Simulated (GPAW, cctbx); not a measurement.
## What do these deviations say about the bonding?

ZnO, P6_3mc (no. 186), a = 3.2856 Å, b = 3.2856 Å, c = 5.2859 Å, α = 90.00°, β = 90.00°, γ = 120.00°.

| atom | mult. | x | y | z |
| --- | --- | --- | --- | --- |
| Zn1 | 2 | 1/3 | 2/3 | 0.9985 |
| O1 | 2 | 1/3 | 2/3 | 0.3785 |

The structure was built from the wurtzite structure type, with a starting volume within about 10 % of a database entry's, and then relaxed; it need not be the stable form.

Absolute values of the static structure factors of the conventional cell from DFT (PBE, GPAW) against free spherical atoms, in electrons:

| hkl | d (Å) | free atoms | crystal |
| --- | --- | --- | --- |
| 100 | 2.845 | 31.12 | 31.42 |
| 002 | 2.643 | 51.27 | 51.37 |
| 101 | 2.506 | 35.51 | 35.17 |
| 102 | 1.937 | 22.83 | 22.90 |
| 110 | 1.643 | 48.92 | 49.11 |
| 103 | 1.498 | 38.05 | 38.14 |
| 200 | 1.423 | 22.34 | 22.35 |
| 112 | 1.395 | 38.33 | 38.40 |
| 201 | 1.374 | 28.04 | 28.16 |
| 004 | 1.321 | 29.67 | 29.85 |

**Question.** Which way does charge move, and which reflections show it best?

Project each element's phase sum on the total phase. At low angle |F| should rise if density moves to atoms that scatter in phase and fall if it moves to atoms that scatter against it.

| hkl | Zn in phase | O in phase | change (e) | (%) |
| --- | --- | --- | --- | --- |
| 100 | +1.0 | +1.0 | +0.30 | +1.0 |
| 002 | +1.9 | +0.6 | +0.11 | +0.2 |
| 101 | +1.7 | -1.0 | -0.34 | -1.0 |
| 102 | +1.0 | +0.3 | +0.07 | +0.3 |
| 110 | +2.0 | +2.0 | +0.19 | +0.4 |
| 103 | +1.7 | +1.3 | +0.09 | +0.2 |
| 200 | +1.0 | +1.0 | +0.01 | 0.0 |
| 112 | +2.0 | +0.5 | +0.07 | +0.2 |

Low-angle reflections that set elements apart and change by more than 0.05 e: 002, 101 and 102. The real-space density gives Voronoi charges Zn +0.40, O -0.40 e. The signs that these charges predict hold for 101 and fail for 002 and 102, so the simple rule can't give the direction here. The reflections see the density near the nuclei and the atoms' change of size and shape; Voronoi cells count what crosses the midplanes.

Run times and hardware (ZnO), on shared hosts:

| program | run | level | atoms | k-mesh | cutoff | hardware | wall time |
| --- | --- | --- | --- | --- | --- | --- | --- |
| GPAW | relaxation | PBE | 4 | 5×5×3 | 900 eV | 4 MPI ranks of Arm Neoverse V2 | 32 s |
| GPAW | SCF and density | PBE | 4 | 7×7×4 | 550 eV | 4 MPI ranks of Arm Neoverse V2 | 8.6 s |
| cctbx | structure factors | – | – | – | – | 1 thread of Arm Neoverse V2 | 0.24 s |

Each time is that of one step. Some steps read the files of earlier runs, which need not all be listed here.
